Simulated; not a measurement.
# 4-layer 1T-SnS2 (AA) in a perpendicular field

What dipole does a perpendicular field induce in the 4-layer 1T-SnS2 (AA), and does the gap follow? A positive field points along +c.

Main program and level: unnamed code; plane-wave DFT, PBEsol-D3(BJ), built-in PAW, in the first sound run; inputs show where later runs differ.

This is a report of a sequence of runs, with most program output left out.

### Step 1. The structure

The cell holds 12 atoms: 8 S and 4 Sn. Cell: a = 3.700 Å, b = 3.700 Å, c = 63.561 Å, α = 90.0°, β = 90.0°, γ = 120.0°. Regions: layer 1: 1T-SnS2, 3 atoms (2 S and 1 Sn); layer 2: 1T-SnS2, 3 atoms (2 S and 1 Sn); layer 3: 1T-SnS2, 3 atoms (2 S and 1 Sn); layer 4: 1T-SnS2, 3 atoms (2 S and 1 Sn). Vacuum lies along c.

### Step 2. Relaxation

The starting cell is a guess, so the in-plane lattice and the atoms are relaxed first, with the slab cut off from its images along the normal.

The input, input.yaml:

```yaml
crystal:
  lattice:
    - [3.7, 0.0, 0.0]
    - [-1.85, 3.204293994, 0.0]
    - [0.0, 0.0, 63.5606673732]
  atoms:
    - { symbol: S, position: [0.6666666667, 0.3333333333, 0.3720854575] }
    - { symbol: Sn, position: [0.0, 0.0, 0.3863644678] }
    - { symbol: S, position: [0.3333333333, 0.6666666667, 0.4006434781] }
    - { symbol: S, position: [0.6666666667, 0.3333333333, 0.447842479] }
    - { symbol: Sn, position: [0.0, 0.0, 0.4621214892] }
    - { symbol: S, position: [0.3333333333, 0.6666666667, 0.4764004995] }
    - { symbol: S, position: [0.6666666667, 0.3333333333, 0.5235995005] }
    - { symbol: Sn, position: [0.0, 0.0, 0.5378785108] }
    - { symbol: S, position: [0.3333333333, 0.6666666667, 0.552157521] }
    - { symbol: S, position: [0.6666666667, 0.3333333333, 0.5993565219] }
    - { symbol: Sn, position: [0.0, 0.0, 0.6136355322] }
    - { symbol: S, position: [0.3333333333, 0.6666666667, 0.6279145425] }
  periodic: [true, true, false]
kpoints:
  mp_grid: { grid: [12, 12, 1] }
hamiltonian:
  xc: pbesol
  dispersion: d3bj
scf:
  occupations: { method: fermi_dirac, width: 0.05 }
  convergence: { dr2_threshold: 1.0e-09 }
relax:
  f_tol: 0.004
  max_steps: 90
  cell: {}
output:
  write_potential: true
  write_density: true
  volumetric_format: npy
```

The run is started by

```
$ dft run input.yaml --threads 4 --pin off --max-ram 12288MiB --backend cpu --events-out ev --progress --plain --runs-dir out
```

It took 5.2 min on 4 threads of Arm Neoverse V1, shared host; peak memory 1.9 GiB; 20 min of CPU time.

Relaxation path:

```tsv
step	energy less that of the first step (eV)	largest force component (eV/Å)	volume (Å³)
1	0.0000	5.7382	753.57
2	-8.6333	2.8917	791.11
3	-11.6319	1.2707	779.01
4	-12.1979	0.1807	758.15
5	-12.3593	0.1897	749.86
6	-12.4947	0.0961	743.36
7	-12.5905	0.0730	735.29
8	-12.6558	0.0405	729.53
9	-12.6903	0.0179	724.82
10	-12.6962	0.0517	726.12
11	-12.6928	0.1057	719.26
12	-12.6982	0.0033	723.60
13	-12.6983	0.0007	723.52
14*	-12.6955	0.0006	723.52
15	-12.6955	0.0016	722.97
16*	-12.6955	0.0015	722.97
```

Relaxation steps marked * repeat the geometry before them on a plane-wave basis chosen anew for their cell, so energy and pressure can jump there. Relaxation step 11 was tried and not accepted.

Forces are held to the 12 operations that the run works with; a distortion that breaks them can't arise in this run.

```tsv
cell as run	before	after	change
a (Å)	3.700	3.624	-2.1 %
b (Å)	3.700	3.624	-2.1 %
```

The atoms that moved most (Å, along periodic axes as changes of fractional coordinates times the final cell, across vacuum about the mean position):

```tsv
atom	dx	dy	dz	length
S12	0.000	0.000	1.714	1.714
S1	0.000	0.000	-1.714	1.714
Sn11	0.000	0.000	1.144	1.144
Sn2	0.000	0.000	-1.144	1.144
S9	0.000	0.000	0.951	0.951
S4	0.000	0.000	-0.951	0.951
S3	0.000	0.000	-0.575	0.575
S10	0.000	0.000	0.575	0.575
```

The relaxed structure:

```cif
data_structure
_symmetry_space_group_name_H-M 'P 1'
_symmetry_Int_Tables_number 1
_cell_length_a 3.6241
_cell_length_b 3.6241
_cell_length_c 63.5607
_cell_angle_alpha 90.000
_cell_angle_beta 90.000
_cell_angle_gamma 120.000
_cell_volume 722.97
loop_
_atom_site_label
_atom_site_type_symbol
_atom_site_fract_x
_atom_site_fract_y
_atom_site_fract_z
_atom_site_occupancy
S1 S 0.66667 0.33333 0.34512 1
Sn2 Sn 0.00000 0.00000 0.36837 1
S3 S 0.33333 0.66667 0.39160 1
S4 S 0.66667 0.33333 0.43288 1
Sn5 Sn 0.00000 0.00000 0.45609 1
S6 S 0.33333 0.66667 0.47929 1
S7 S 0.66667 0.33333 0.52071 1
Sn8 Sn 0.00000 0.00000 0.54391 1
S9 S 0.33333 0.66667 0.56712 1
S10 S 0.66667 0.33333 0.60840 1
Sn11 Sn 0.00000 0.00000 0.63163 1
S12 S 0.33333 0.66667 0.65488 1
```

The lattice constant a goes from 3.700 to 3.624 Å.

### Step 3. Atoms held, field 0

A sawtooth potential applies the field, turning back in the middle of the vacuum. With the dipole correction the typed value is the field outside the slab. The induced dipole is small, so the SCF threshold is tight.

The cell differs from the one that the last finished run ended in (c 63.561 → 37.688 Å).

The input, input.yaml:

```yaml
crystal:
  lattice:
    - [3.6241024595, 0.0, 0.0]
    - [-1.8120512297, 3.1385647958, 0.0]
    - [0.0, 0.0, 37.6880243986]
  atoms:
    - { symbol: S, position: [0.6666666667, 0.3333333333, 0.2388026474] }
    - { symbol: Sn, position: [0.0, 0.0, 0.2780118141] }
    - { symbol: S, position: [0.3333333333, 0.6666666667, 0.3171915584] }
    - { symbol: S, position: [0.6666666667, 0.3333333333, 0.3868085451] }
    - { symbol: Sn, position: [0.0, 0.0, 0.4259432977] }
    - { symbol: S, position: [0.3333333333, 0.6666666667, 0.4650742699] }
    - { symbol: S, position: [0.6666666667, 0.3333333333, 0.5349257301] }
    - { symbol: Sn, position: [0.0, 0.0, 0.5740567023] }
    - { symbol: S, position: [0.3333333333, 0.6666666667, 0.6131914549] }
    - { symbol: S, position: [0.6666666667, 0.3333333333, 0.6828084416] }
    - { symbol: Sn, position: [0.0, 0.0, 0.7219881859] }
    - { symbol: S, position: [0.3333333333, 0.6666666667, 0.7611973526] }
kpoints:
  mp_grid: { grid: [18, 18, 1] }
  band_path:
    path: [[0, 0, 0], [0.5, 0, 0], [0.33333333, 0.33333333, 0], [0, 0, 0]]
    npoints: 16
hamiltonian:
  xc: pbesol
  dispersion: d3bj
scf:
  occupations: { method: fermi_dirac, width: 0.02585 }
  convergence: { dr2_threshold: 1.0e-10 }
efield:
  axis: 3
  dipole_correction: true
  ramp_position: 0.97
  ramp_width: 0.06
  amplitude: 0
output:
  dos: { projected: true, e_range: [-6, 5] }
  bader: true
  write_potential: true
  write_density: true
  volumetric_format: npy
  elf: true
```

The job ended after 88 s (4 threads; peak memory 1.7 GiB).

This step gave:

```
gap on the k-mesh                  : 1.218 eV
dipole along the normal            : -4.18e-7 e·Å
gap along the path                 : 1.207 eV
smallest direct gap along the path : 1.598 eV
ionisation energy, upper face      : 6.421 eV
electron affinity, upper face      : 5.214 eV
gap, the smaller of path and mesh  : 1.207 eV
```

Running mean over a fixed 2.5 Å (it still follows the layers) of the planar mean; the ramp of the sawtooth is left out. Table of electron's electrostatic potential energy less the Fermi level by z:

```tsv
z (Å)	electron's electrostatic potential energy less the Fermi level (eV)
4	5.81
5	5.81
6	5.79
7	5.30
8	1.62
9	-2.59
10	-4.39
11	-4.38
12	-2.54
13	0.174
14	-0.762
15	-3.68
16	-4.52
17	-3.89
18	-1.11
19	0.284
20	-2.19
21	-4.32
22	-4.47
23	-2.98
24	-0.00907
25	-0.323
26	-3.34
27	-4.48
28	-4.10
29	-1.47
30	3.05
31	5.62
32	5.80
33	5.81
34	5.81
```

The density of states has structure finer than the step of the table below, so its rows give means over 0.2 eV, whole bins alone (the curve runs from -6 to 2.57 eV). Peaks (eV: height): -3.55: 14.1, -2.00: 12.7, -1.81: 14.7, -1.64: 12.8, -1.48: 21.0, -1.37: 16.8, -1.09: 26.9.

Table of density of states by energy, zero at the Fermi level of the run, which the smearing sets inside the gap; means over each step:

energy (eV), density of states (states/eV a cell) and a bar:
```
     -5.8        1.9 ####
     -5.6        2.9 ######
     -5.4        4.6 #########
     -5.2        5.8 ###########
     -5.0        6.5 ############
     -4.8        6.0 ###########
     -4.6        4.4 ########
     -4.4        4.8 #########
     -4.2        6.4 ############
     -4.0        6.6 ############
     -3.8        8.0 ###############
     -3.6        8.7 #################
     -3.4        9.0 #################
     -3.2        9.0 #################
     -3.0        8.6 ################
     -2.8        6.5 ############
     -2.6        7.7 ###############
     -2.4        6.7 #############
     -2.2        6.8 #############
     -2.0       10.5 ####################
     -1.8       10.4 ####################
     -1.6       11.3 #####################
     -1.4       15.5 #############################
     -1.2       13.6 ##########################
     -1.0       15.8 ##############################
     -0.8        4.3 ########
     -0.6        1.6 ###
     -0.4        0.0 
     -0.2        0.0 
      0.0        0.0 
      0.2        0.0 
      0.4        0.0 
      0.6        0.4 #
      0.8        1.9 ####
      1.0        3.1 ######
      1.2        5.4 ##########
      1.4        6.0 ###########
      1.6        5.4 ##########
      1.8        6.1 ############
      2.0        6.5 ############
      2.2        4.1 ########
      2.4        0.9 ##
```

Projected DOS per atom over height of the atomic layer and energy from the Fermi level. Layers: S Sn S S Sn S S Sn S S Sn S from below.

Ten even steps from '_' (0.00 states/eV) to '@' (1.87 states/eV), each cell a mean:
```
________________________
::--::::::::::::::::--::
::--::::::::::::::::--::
..::..::::::::::::..::..
__..____..____..____..__
________________________
________________________
________________________
..__..::__::::__::..__..
%%__@@@@__@@@@__@@@@__%%
@@__@@**__****__**@@__@@
##__++++..****..++++__##
==__--==__----__==--__==
==..--==..====..==--..==
==::====::====::====::==
==::++==::====::==++::==
--::--==::====::==--::--
::..::--::----::--::..::
::..::::..::::..::::..::
::::--::::::::::::--::::
......::..::::..::......
__________....__________
```
Columns: height of the atomic layer (Å) from 9 to 28.7 (not evenly spaced); rows upwards: energy from the Fermi level (eV) from -5.96 to 2.59.

The electronic bands at the labelled points (eV, zero at the Fermi level of the run, which the smearing sets inside the gap):

```tsv
point	band 49	band 50	band 51	band 52	band 53	band 54	band 55	band 56
Γ	-0.99	-0.95	-0.95	-0.77	1.26	1.65	2.10	2.45
halfway	-1.11	-0.95	-0.86	-0.81	1.28	1.54	1.83	2.02
M	-1.44	-1.35	-1.15	-1.01	0.60	0.70	0.75	0.98
halfway	-1.51	-1.43	-1.16	-1.06	1.25	1.39	1.50	1.61
K	-1.43	-1.43	-1.05	-1.05	1.05	1.44	1.93	2.33
halfway	-1.51	-1.06	-0.84	-0.82	1.95	1.96	2.00	2.01
Γ	-0.99	-0.95	-0.95	-0.77	1.26	1.65	2.10	2.45
```

Electrostatic potential energy in the ca plane at fractional y = 0.000, with atoms of Sn within 0.2 Å of it. With pseudopotentials it is smooth inside the atoms' cores, unlike the true potential.

Ten even steps from '0' (-15 eV) to '9' (8 eV), each cell a mean:
```
99999999999999999999850699227899999861299505
99999999999999999999873021057899999875012037
99999999999999999998876433577889998877533567
99999999999999999987777777776789998777777777
99999999999999999987667888776789998667888876
99999999999999999998777666777789998777766677
99999999999999999998875201367899999876310257
99999999999999999999861265037899999873056216
99999999999999999999850899416899999861499705
```
Columns run along c (16.0 Å, from fractional 0.05 to 0.47 of the cell; values clipped at the 3rd and 97th percentile), rows up along a (3.6 Å). Atoms in or near the plane, at fractional coordinates: Sn at (0.28, 0.00), Sn at (0.43, 0.00).

Valence density in the ca plane at fractional y = 0.000, with atoms of Sn within 0.2 Å of it. It is the smooth field of the valence electrons, not physical close to the nuclei.

Values in units of 1e0 e/Å³, 5 rows by 16 columns, each cell a mean:
```
0.0 0.0 0.0 0.0 0.0 0.0 0.0 0.1 3.1 3.2 0.1 0.0 0.0 0.4 5.2 0.9
0.0 0.0 0.0 0.0 0.0 0.0 0.1 0.2 0.3 0.3 0.3 0.1 0.1 0.3 0.4 0.3
0.0 0.0 0.0 0.0 0.0 0.0 0.1 0.3 0.2 0.2 0.3 0.1 0.2 0.3 0.2 0.3
0.0 0.0 0.0 0.0 0.0 0.0 0.1 0.2 0.5 0.5 0.2 0.1 0.1 0.3 0.7 0.3
0.0 0.0 0.0 0.0 0.0 0.0 0.0 0.1 4.6 4.8 0.1 0.0 0.0 0.5 7.9 1.2
```
Columns run along c (16.0 Å, from fractional 0.05 to 0.47 of the cell), rows up along a (3.6 Å). Atoms in or near the plane, at fractional coordinates: Sn at (0.28, 0.00), Sn at (0.43, 0.00).

ELF in the ca plane at fractional y = 0.000, with atoms of Sn within 0.2 Å of it. It is the smooth field of the valence electrons, not physical close to the nuclei.

Values, 5 rows by 16 columns, each cell a mean:
```
0.00 0.00 0.00 0.00 0.00 0.01 0.05 0.19 0.18 0.17 0.19 0.03 0.08 0.24 0.11 0.24
0.00 0.00 0.00 0.00 0.00 0.06 0.40 0.60 0.33 0.32 0.59 0.20 0.40 0.53 0.25 0.47
0.00 0.00 0.00 0.00 0.00 0.12 0.60 0.73 0.36 0.35 0.72 0.29 0.55 0.65 0.21 0.57
0.00 0.00 0.00 0.00 0.00 0.04 0.28 0.49 0.30 0.29 0.48 0.15 0.30 0.44 0.25 0.40
0.00 0.00 0.00 0.00 0.00 0.00 0.02 0.15 0.14 0.14 0.15 0.02 0.05 0.22 0.05 0.21
```
Columns run along c (16.0 Å, from fractional 0.05 to 0.47 of the cell), rows up along a (3.6 Å). Atoms in or near the plane, at fractional coordinates: Sn at (0.28, 0.00), Sn at (0.43, 0.00).

The gap is 1.21 eV, with the valence edge 6.42 eV and the conduction edge 5.21 eV under the upper vacuum level.

### Step 4. Atoms held, field 0.05 V/Å

input.yaml: that of step 3 with these lines changed.

```diff
@@ -34,6 +34,4 @@
   ramp_width: 0.06
-  amplitude: 0
+  amplitude: 0.05
 output:
-  dos: { projected: true, e_range: [-6, 5] }
-  bader: true
   write_potential: true
@@ -41,2 +39 @@
   volumetric_format: npy
-  elf: true
```

Run time: 70 s. Hardware: 4 threads; peak memory 1.5 GiB; 4.6 min of CPU time.

The dipole is 0.0616 e·Å, and the gap 1.195 eV.

### Step 5. Single point, field -0.05 V/Å

input.yaml: that of step 4 with these lines changed.

```diff
@@ -34,3 +34,3 @@
   ramp_width: 0.06
-  amplitude: 0.05
+  amplitude: -0.05
 output:
```

It took 69 s on 4 threads; peak memory 1.5 GiB; 4.5 min of CPU time.

The dipole is -0.0616 e·Å, and the gap 1.195 eV.

### Step 6. Single point, field 0.1 V/Å

input.yaml: that of step 5 with these lines changed.

```diff
@@ -34,3 +34,3 @@
   ramp_width: 0.06
-  amplitude: -0.05
+  amplitude: 0.1
 output:
```

Elapsed: 70 s, on 4 threads; peak memory 1.5 GiB; 4.6 min of CPU time.

The dipole is 0.123 e·Å, and the gap 1.160 eV.

### Step 7. Atoms held, field 0.2 V/Å

input.yaml: that of step 6 with these lines changed.

```diff
@@ -34,3 +34,3 @@
   ramp_width: 0.06
-  amplitude: 0.1
+  amplitude: 0.2
 output:
```

It took 74 s on 4 threads; peak memory 1.5 GiB.

The dipole is 0.246 e·Å, and the gap 1.056 eV.

### Step 8. Atoms held, field 0.3 V/Å

input.yaml: that of step 7 with these lines changed.

```diff
@@ -34,4 +34,6 @@
   ramp_width: 0.06
-  amplitude: 0.2
+  amplitude: 0.3
 output:
+  dos: { projected: true, e_range: [-6, 5] }
+  bader: true
   write_potential: true
@@ -39 +41,2 @@
   volumetric_format: npy
+  elf: true
```

Run time: 95 s. Hardware: 4 threads; peak memory 1.7 GiB; 6.2 min of CPU time.

The dipole is 0.370 e·Å, and the gap 0.931 eV.

### Step 9. Response, atoms held

This step: plane-wave DFT, PBEsol-D3(BJ), built-in PAW; response to a field along the normal, atoms held.

The dipoles give the slope, and the difference of two potentials shows where the field is screened.

Numbers from this step:

```yaml
equivalent_conductor_thickness_p_eps_0ae: 19.60 Å
distance_between_the_outer_atoms: 19.69 Å
```

Table of dipole of the cell by applied field:

```tsv
applied field (V/Å)	dipole of the cell (e·Å)
-0.050	-0.0616
0.000	-4.2e-7
0.050	0.0616
0.100	0.123
0.200	0.246
0.300	0.370
```

Local field over the applied field, running mean. From the potentials at -0.05 and 0.05 V/Å; running mean over 2.5 Å. Local field over applied field against z:

```tsv
z (Å)	local field over applied field
5	0.998
6	0.976
7	0.837
8	0.510
9	0.187
10	0.0689
11	0.0645
12	0.118
13	0.191
14	0.163
15	0.0821
16	0.0486
17	0.0767
18	0.156
19	0.197
20	0.128
21	0.0632
22	0.0542
23	0.103
24	0.185
25	0.175
26	0.0953
27	0.0565
28	0.0873
29	0.270
30	0.622
31	0.903
32	0.988
33	0.999
```

The induced electron density oscillates, so the rows of the table below give means over windows of 2.8 Å about each position, cut where the curve ends. Its maxima inside the range that stand out by 2 % of the span (Å: e/Å³ per V/Å): 8.1: 0.00360, 11.0: 9.6e-4, 13.8: 0.00141, 16.6: 8.4e-4, 19.4: 0.00145, 22.2: 8.4e-4, 25.0: 0.00142, 27.8: 8.8e-4. Its minima: 9.9: -8.8e-4, 12.7: -0.00142, 15.5: -8.4e-4, 18.3: -0.00145, 21.1: -8.4e-4, 23.8: -0.00141, 26.6: -9.6e-4, 29.6: -0.00360.

Electrons, planar mean, per unit field. The induced electron density by z; means over each step:

```tsv
z (Å)	induced electron density (e/Å³ per V/Å)
5.52	1.3e-4
8.32	0.00180
11.12	-2.8e-4
13.92	2.8e-4
16.72	-3.0e-4
19.52	2.9e-4
22.32	-3.0e-4
25.12	2.8e-4
27.92	-5.1e-4
30.72	-0.00138
```

[end of part 1 of 2]

[Logs are printed without paths, hosts, clocks, repeated set-up lines and the standing remarks that a program may print on its own settings, such as how far it seeks lower states.]

[Hosts, paths, dates, database ids (printed as entryN), source tags and the programs' standing remarks are cut or masked in the printed files.]

[Maps of the electrostatic potential energy from the program leave out the sawtooth potential of an applied field or a dipole correction, so their vacuum need not be flat; planar profiles and work functions include it.]

[The density of states shown here was stored with 400 of the rows of the run's finer table, so its peaks can read low, often by over a quarter, or be missed, and its means over a window can be off by a tenth or more.]
